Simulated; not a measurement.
# PtS2 (P-3m1): modes against biaxial strain in the (0001) plane, that of a and b, part 2 of 3

Aim: how do the optical modes of PtS2 (P-3m1) shift and split under this strain?

DFT PBE+D3(BJ), scalar-relativistic, plane waves, PAW; PAW set soft_1.

So far. Step 4 (Tight relaxation): The largest force component left is 0.77 meV/Å and the pressure is 0.001 GPa, within the tolerances set. The cell now holds 17.29 Å³/atom.

## Step 5: Zone-centre response at rest

The force constants come from the linear response of the density to a displacement.

The modes at rest are the reference of the series.

Input file input.yaml:

```yaml
crystal:
  lattice:
    - [3.5830859634, 0.0, 0.0]
    - [-1.7915429817, 3.1030434682, 0.0]
    - [0.0, 0.0, 4.6639029698]
  atoms:
    - { symbol: S, position: [0.3333333333, 0.6666666667, 0.2586451416] }
    - { symbol: S, position: [0.6666666667, 0.3333333333, 0.7413548584] }
    - { symbol: Pt, position: [0.0, 0.0, 0.0] }
kpoints:
  mp_grid: { grid: [12, 12, 8] }
hamiltonian:
  xc: pbe
  dispersion: d3bj
  pseudopotentials: { kind: paw, paw: { folder: soft_1 } }
scf:
  occupations: { method: gaussian, width: 0.01 }
output:
  eigenvalues: true
phonons:
  method: dfpt
```

The run is started by

```
dft run input.yaml --threads 4 --pin off --max-ram 10240MiB --backend cpu --events-out ev --progress --plain --runs-dir out
```

Numbers of over 12 decimals in the logs are rounded to 6 here.

The log of the run:

```text
[...]
Crystal: 3 atoms, lattice volume = 51.855 Å³
Basis set: ecut = 420 eV, 993 PW (Γ), exchange–correlation on 48×48×64 points (8 copies of the dense FFT grid, shifted against one another)
Bands: 19, of which v1, the nominal top of the filled ones, is band 15 counted from 1 (14 counted from 0)
Symmetry: 12 space group operations
k-points: 320 of 1152 (irreducible under 2 space group operations, time reversal used)
[...]
SCF iter   1: F=—  HF=-14331.672596 eV  |F-HF|=—  |Δ(HF+E_count)|=         —  Δρ=7.85e-2  dr2=2.82e0  ethr=3.10e-3  ⟨swp⟩=6.4  Hψ=33910  notcnv=0
[...]
SCF iter  10: F=-14331.159543 eV  HF=-14331.159543 eV  |F-HF|=7.28e-12  |Δ(HF+E_count)|=  6.18e-11  Δρ=8.36e-8  dr2=2.93e-12  ethr=1.00e-12  ⟨swp⟩=7.0  Hψ=30708  notcnv=0
SCF 1 converged in 10 iterations: F = -14331.159543 eV  dr2 = 2.93e-12
[...]
DFPT response loops at Γ: preconditioner auto → Kerker (q_TF=auto, 2.490 Å⁻¹) (partly filled bands, converged f_vac=0.002); β = 1.00, the filter's whole step (`scf.mixing.beta` (0.50) is not read by the response loops under this deck's `scf.mixing.preconditioner`; to damp them name `kerker` or `kerker_dos`, under which they read `scf.mixing.beta`, and type it under 1.00, their step now; both keys bind the ground state too); Broyden in place of MSR1
SCF converged after 10 iterations
Free energy (F): -14331.159543 eV
[...]
Internal energy: -14331.159543 eV  (E = F + TS)
E sigma→0 (E₀):  -14331.159543 eV
Fermi energy:    12.512888 eV
[...]
--- Band table (eV; the first three rows and the last of 320) ---
  k-point 0: bands = [... 11 lower, 9.9526, 10.8349, 10.8349, 12.4857, 13.5988, 13.5988, 16.0318, 17.4210]
  k-point 1: bands = [... 11 lower, 9.9159, 10.7458, 10.7458, 12.1886, 13.7536, 13.7536, 16.2040, 17.7291]
  k-point 2: bands = [... 11 lower, 9.7659, 10.5506, 10.5506, 11.5623, 14.1265, 14.1265, 16.6908, 18.3979]
  k-point 319: bands = [... 11 lower, 8.8793, 9.1590, 9.6204, 10.2247, 13.9125, 14.1400, 18.4830, 18.9691]
--- Phonons (Γ-DFPT): 4 representative perturbations + reference, on 320 of 1152 k-points (Σ response iterations 12) ---
  k mesh reduced under 2 symmetry operations, with k and −k counted as one. Each operation leaves every solved perturbation unchanged. A smaller set is not used because it would not reduce the number of displacements times k-points to solve
  ASR residual: 2.155e-5 → 0.000e0 eV/Å²; symmetrization residual: 4.661e-6 eV/Å²
  pairwise dispersion correction: d3bj (s6 = 1.0, s8 = 0.7875, a1 = 0.4289, a2_bohr = 4.4407), with the weights of each atom's references fixed at the reference crystal's, and the forces and stress that the weights' published response gives there kept as a pressure on the atom's counted neighbours (hamiltonian.dispersion)
  ASR residual per site (eV/Å²): 1.20e-5 1.20e-5 2.15e-5
  Γ frequencies (cm⁻¹): 0.00 0.00 0.00 294.25 294.25 303.11 303.11 320.22 331.69
  non-analytic LO–TO correction: not included (Born effective charges unavailable; polar crystals: no LO–TO splitting at Γ)
```

The job ended after 33 s (4 threads of Arm Neoverse V1, shared host; peak memory 1.1 GiB; 2 min of CPU time).

In the SCF lines HF is the Harris–Foulkes energy and dr2 the Hartree energy of the density residual, in eV; the loop may stop once dr2 is under the threshold and the program's other checks hold. Hψ counts applications of the Hamiltonian.

This step gave:

- sum-rule residual before enforcement: 2.15e-5 eV/Å²
- point group: -3m
- highest optical mode at the zone centre (no LO-TO term): 331.7 cm⁻¹
- lowest optical zone-centre mode: 294.2 cm⁻¹

Without the LO-TO term. Patterns of degenerate modes are one choice out of their space. Modes at Γ, with each element's share of the kinetic energy:

| mode | frequency (cm⁻¹) | symmetry | S % | Pt % |
| --- | --- | --- | --- | --- |
| 1 | 0.0 | acoustic | 25 | 75 |
| 2 | 0.0 | acoustic | 25 | 75 |
| 3 | 0.0 | acoustic | 25 | 75 |
| 4 | 294.2 | Eg | 100 | 0 |
| 5 | 294.2 | Eg | 100 | 0 |
| 6 | 303.1 | Eu | 75 | 25 |
| 7 | 303.1 | Eu | 75 | 25 |
| 8 | 320.2 | A2u | 75 | 25 |
| 9 | 331.7 | A1g | 100 | 0 |

Displacements in mode 4 (294.2 cm⁻¹), the largest set to 1:
```
S1   0.02  1.00  0.00
S2  -0.02 -1.00  0.00
Pt3  0.00  0.00  0.00
```

Displacements in mode 6 (303.1 cm⁻¹), the largest set to 1:
```
S1  -0.04  1.00  0.00
S2  -0.04  1.00  0.00
Pt3  0.01 -0.33  0.00
```

Before it was imposed, the acoustic sum rule was missed by 2.2e-5 eV/Å². Small misses are needed for a sound result but don't prove that mesh and cutoff are converged. The lowest optical mode is real, 294 cm⁻¹.

## Step 6: A member of the series: biaxial strain of +4 % in the (0001) plane, that of a and b

The cell takes a biaxial strain of +4 % in the (0001) plane, that of a and b. The strained lengths are held, while the rest of the cell and the atoms relax.

input.yaml, the sections that differ from step 5:

```yaml
crystal:
  lattice:
    - [3.7264094019, 0.0, 0.0]
    - [-1.8632047009, 3.227165207, 0.0]
    - [0.0, 0.0, 4.4744804069]
  atoms:
    - { symbol: S, position: [0.3333333333, 0.6666666667, 0.2569403069] }
    - { symbol: S, position: [0.6666666667, 0.3333333333, 0.7430596931] }
    - { symbol: Pt, position: [0.0, 0.0, 0.0] }
output:
  forces: true
  stress: true
  eigenvalues: true
relax:
  adjacent_minimum: "off"
  f_tol: 0.001
  max_steps: 60
  cell: { stress_tol: 0.01, fix: [a, b, gamma] }
# kpoints, hamiltonian, scf: as in step 5
# phonons: removed
```

The log of the run:

```text
[...]
Crystal: 3 atoms, lattice volume = 53.809 Å³
Basis set: ecut = 420 eV, 1059 PW (Γ), exchange–correlation on 50×50×60 points (8 copies of the dense FFT grid, shifted against one another)
Bands: 19, of which v1, the nominal top of the filled ones, is band 15 counted from 1 (14 counted from 0)
Symmetry: 12 space group operations
[...]
k-points: 131 of 1152
[...]
cell:  # Å, volume = 53.0618 Å³
    - [3.726409, -2.8867485948161656e-11, -2.8721959260952087e-18]
    - [-1.863205, 3.227165, 2.8721959260951983e-18]
    - [-3.4487848783803695e-18, 1.9911568779456246e-18, 4.412353]
  atoms:
    - { symbol: S, position: [0.333333, 0.666667, 0.256421] }
    - { symbol: S, position: [0.666667, 0.333333, 0.743579] }
    - { symbol: Pt, position: [0, 0, -1.2872609817325695e-19] }
[key lines of the parts left out:]
SCF converged after 9 iterations
Free energy (F): -14331.038548 eV
Fermi energy:    11.850802 eV
P = ⅓ Tr σ = -6.1313 GPa (-61.313 kbar)
```

The job ended after 14 s (4 threads; peak memory 0.44 GiB; 54 s of CPU time).

The steps of the relaxation:

| step | energy less that of the first step (eV) | largest force component (eV/Å) | pressure (GPa) | volume (Å³) |
| --- | --- | --- | --- | --- |
| 1 | 0.0000 | 0.1748 | -7.39 | 53.81 |
| 2 | -0.0038 | 0.0660 | -5.91 | 53.29 |
| 3 | -0.0043 | 0.0098 | -6.13 | 53.15 |
| 4 | -0.0044 | 0.0018 | -6.14 | 53.06 |
| 5 | -0.0044 | 0.0014 | -6.12 | 53.06 |
| 6 | -0.0044 | 0.0000 | -6.13 | 53.06 |
| 7* | -0.0042 | 0.0000 | -6.13 | 53.06 |

Relaxation steps marked * repeat the geometry before them on a plane-wave basis chosen anew for their cell, so energy and pressure can jump there.

The run keeps the 12 symmetry operations that it works with, so distortions that break them were not tested.

| conventional cell, symmetrised | before | after | change |
| --- | --- | --- | --- |
| a (Å) | 3.726 | 3.726 | -0.0 % |
| b (Å) | 3.726 | 3.726 | -0.0 % |
| c (Å) | 4.474 | 4.412 | -1.4 % |
| volume (Å³/atom) | 17.94 | 17.69 | -1.4 % |

The relaxed structure:

```cif
data_structure
_symmetry_space_group_name_H-M 'P 1'
_symmetry_Int_Tables_number 1
_cell_length_a 3.7264
_cell_length_b 3.7264
_cell_length_c 4.4124
_cell_angle_alpha 90.000
_cell_angle_beta 90.000
_cell_angle_gamma 120.000
_cell_volume 53.06
loop_
_atom_site_label
_atom_site_type_symbol
_atom_site_fract_x
_atom_site_fract_y
_atom_site_fract_z
_atom_site_occupancy
S1 S 0.33333 0.66667 0.25642 1
S2 S 0.66667 0.33333 0.74358 1
Pt3 Pt 0.00000 0.00000 0.00000 1
```

This step gave:

* pressure: -6.131 GPa
* volume per atom: 17.69 Å³
* gap on the k-mesh: 0 eV

The largest force component left is 0.043 meV/Å.

## Step 7: Zone-centre modes of the member: biaxial strain of +4 % in the (0001) plane, that of a and b

The zone-centre modes follow for biaxial strain of +4 % in the (0001) plane, that of a and b.

input.yaml, the sections that differ from step 6:

```yaml
crystal:
  lattice:
    - [3.7264094019, 0.0, 0.0]
    - [-1.8632047009, 3.227165207, 0.0]
    - [0.0, 0.0, 4.4123526217]
  atoms:
    - { symbol: S, position: [0.3333333333, 0.6666666667, 0.2564208691] }
    - { symbol: S, position: [0.6666666667, 0.3333333333, 0.7435791309] }
    - { symbol: Pt, position: [0.0, 0.0, 0.0] }
output:
  eigenvalues: true
phonons:
  method: dfpt
# kpoints, hamiltonian, scf: as in step 6
# relax: removed
```

The log of the run:

```text
[...]
Crystal: 3 atoms, lattice volume = 53.062 Å³
Basis set: ecut = 420 eV, 1023 PW (Γ), exchange–correlation on 50×50×60 points (8 copies of the dense FFT grid, shifted against one another)
Bands: 19, of which v1, the nominal top of the filled ones, is band 15 counted from 1 (14 counted from 0)
Symmetry: 12 space group operations
k-points: 320 of 1152 (irreducible under 2 space group operations, time reversal used)
[...]
SCF iter   1: F=—  HF=-14331.534846 eV  |F-HF|=—  |Δ(HF+E_count)|=         —  Δρ=7.70e-2  dr2=2.87e0  ethr=3.10e-3  ⟨swp⟩=6.4  Hψ=33893  notcnv=0
[...]
SCF iter  10: F=-14331.038548 eV  HF=-14331.038548 eV  |F-HF|=0.00e0  |Δ(HF+E_count)|=  6.37e-11  Δρ=7.20e-8  dr2=3.35e-12  ethr=1.00e-12  ⟨swp⟩=6.8  Hψ=29215  notcnv=0
SCF 1 converged in 10 iterations: F = -14331.038548 eV  dr2 = 3.35e-12
[...]
SCF converged after 10 iterations
Free energy (F): -14331.038548 eV
[...]
Internal energy: -14331.038517 eV  (E = F + TS)
E sigma→0 (E₀):  -14331.038532 eV
Entropy (-TS):   -0.000031 eV (-0.010 meV/atom)
Fermi energy:    11.850802 eV
[...]
--- Band table (eV; the first three rows and the last of 320) ---
  k-point 0: bands = [... 11 lower, 9.8277, 10.2667, 10.2667, 12.1478, 12.9337, 12.9337, 15.3241, 16.4269]
  k-point 1: bands = [... 11 lower, 9.7985, 10.1673, 10.1673, 11.8002, 13.1014, 13.1014, 15.5576, 16.7418]
  k-point 2: bands = [... 11 lower, 9.6679, 9.9460, 9.9460, 11.0790, 13.5094, 13.5094, 16.1959, 17.4066]
  k-point 319: bands = [... 11 lower, 8.4809, 8.8999, 9.2589, 9.8766, 13.2151, 13.8341, 17.7000, 18.1727]
[...]
ASR residual: 6.822e-5 → 0.000e0 eV/Å²; symmetrization residual: 6.224e-6 eV/Å²
[...]
ASR residual per site (eV/Å²): 2.06e-5 2.06e-5 6.82e-5
  Γ frequencies (cm⁻¹): 0.00 0.00 0.00 272.17 272.17 274.67 274.67 306.89 311.83
[...]
```

Wall time 38 s (4 threads); peak memory 1.1 GiB; 2.4 min of CPU time.

Numbers from this step:

- sum-rule residual before enforcement: 6.82e-5 eV/Å²
- highest optical mode at the zone centre (no LO-TO term): 311.8 cm⁻¹
- lowest optical zone-centre mode: 272.2 cm⁻¹

Without the LO-TO term. Patterns of degenerate modes are one choice out of their space. The modes at Γ (shares of kinetic energy by element, %):

| mode | frequency (cm⁻¹) | symmetry | S % | Pt % |
| --- | --- | --- | --- | --- |
| 1 | 0.0 | acoustic | 25 | 75 |
| 2 | 0.0 | acoustic | 25 | 75 |
| 3 | 0.0 | acoustic | 25 | 75 |
| 4 | 272.2 | Eu | 75 | 25 |
| 5 | 272.2 | Eu | 75 | 25 |
| 6 | 274.7 | Eg | 100 | 0 |
| 7 | 274.7 | Eg | 100 | 0 |
| 8 | 306.9 | A2u | 75 | 25 |
| 9 | 311.8 | A1g | 100 | 0 |

The lowest optical mode is real, 272 cm⁻¹, and the highest lies at 311.8 cm⁻¹.

Between step 5 and this run (strain 4 %) the value for the highest optical mode at the zone centre (no LO-TO term) moves from 332 cm⁻¹ to 312 cm⁻¹ (-6 %).

## Step 8: A member of the series: biaxial strain of -4 % in the (0001) plane, that of a and b

The cell takes a biaxial strain of -4 % in the (0001) plane, that of a and b. The strained lengths are held, while the rest of the cell and the atoms relax.

input.yaml, the sections that differ from step 7:

```yaml
crystal:
  lattice:
    - [3.4397625248, 0.0, 0.0]
    - [-1.7198812624, 2.9789217294, 0.0]
    - [0.0, 0.0, 4.9480334084]
  atoms:
    - { symbol: S, position: [0.3333333333, 0.6666666667, 0.2562851277] }
    - { symbol: S, position: [0.6666666667, 0.3333333333, 0.7437148723] }
    - { symbol: Pt, position: [0.0, 0.0, 0.0] }
output:
  forces: true
  stress: true
  eigenvalues: true
relax:
  adjacent_minimum: "off"
  f_tol: 0.001
  max_steps: 60
  cell: { stress_tol: 0.01, fix: [a, b, gamma] }
# kpoints, hamiltonian, scf: as in step 7
# phonons: removed
```

The log of the run:

```text
[...]
Crystal: 3 atoms, lattice volume = 50.701 Å³
Basis set: ecut = 420 eV, 977 PW (Γ), exchange–correlation on 48×48×72 points (8 copies of the dense FFT grid, shifted against one another)
Bands: 19, of which v1, the nominal top of the filled ones, is band 15 counted from 1 (14 counted from 0)
Symmetry: 12 space group operations
[...]
k-points: 131 of 1152
[...]
k-point 130: bands = [... 11 lower, 7.7661, 8.5719, 9.9316, 9.9316, 14.1760, 14.1760, 19.1830, 19.5173]
--- Relaxed structure (5 steps of the walk, 5 accepted, 1 SCFs on fresh bases) ---
[...]
cell:  # Å, volume = 52.0514 Å³
    - [3.439763, 0, 0]
    - [-1.719881, 2.978922, 0]
    - [0, 0, 5.079780]
  atoms:
    - { symbol: S, position: [0.333333, 0.666667, 0.254004] }
    - { symbol: S, position: [0.666667, 0.333333, 0.745996] }
    - { symbol: Pt, position: [0, 0, 0] }
[key lines of the parts left out:]
SCF converged after 7 iterations
Free energy (F): -14331.032485 eV
Fermi energy:    12.297657 eV
P = ⅓ Tr σ = 6.1669 GPa (61.669 kbar)
```

The job ended after 11 s (4 threads; peak memory 0.43 GiB; 41 s of CPU time).

Step by step:

| step | energy less that of the first step (eV) | largest force component (eV/Å) | pressure (GPa) | volume (Å³) |
| --- | --- | --- | --- | --- |
| 1 | 0.0000 | 0.2658 | 8.85 | 50.70 |
| 2 | -0.0066 | 0.0374 | 6.54 | 51.24 |
| 3 | -0.0073 | 0.0160 | 6.39 | 51.62 |
| 4 | -0.0074 | 0.0021 | 6.20 | 52.03 |
| 5 | -0.0074 | 0.0001 | 6.17 | 52.05 |
| 6* | -0.0079 | 0.0001 | 6.17 | 52.05 |

Relaxation steps marked * repeat the geometry before them on a plane-wave basis chosen anew for their cell, so energy and pressure can jump there.

Forces are held to the 12 operations that the run works with; a distortion that breaks them can't arise in this run.

| conventional cell, symmetrised | before | after | change |
| --- | --- | --- | --- |
| a (Å) | 3.440 | 3.440 | +0.0 % |
| b (Å) | 3.440 | 3.440 | +0.0 % |
| c (Å) | 4.948 | 5.080 | +2.7 % |
| volume (Å³/atom) | 16.90 | 17.35 | +2.7 % |

The atoms that moved most (Å, as changes of fractional coordinates times the final cell):

| atom | dx | dy | dz | length |
| --- | --- | --- | --- | --- |
| S2 | 0.000 | 0.000 | 0.012 | 0.012 |
| S1 | 0.000 | 0.000 | -0.012 | 0.012 |

Final coordinates:

```
S Pt
1.0
     3.43976    0.00000    0.00000
    -1.71988    2.97892    0.00000
     0.00000    0.00000    5.07978
S Pt
2 1
Direct
  0.33333 0.66667 0.25400
  0.66667 0.33333 0.74600
  0.00000 0.00000 0.00000
```

This step gave:

* pressure: 6.167 GPa
* gap on the k-mesh: 0.6434 eV
* volume per atom: 17.35 Å³

The largest force component left is 0.14 meV/Å.

(Continued in part 3 of 3.)

[Logs are printed without paths, hosts, clocks, repeated set-up lines and the standing remarks that a program may print on its own settings, such as how far it seeks lower states.]

[Hosts, paths, dates, database ids (printed as entryN), source tags and the programs' standing remarks are cut or masked in the printed files.]
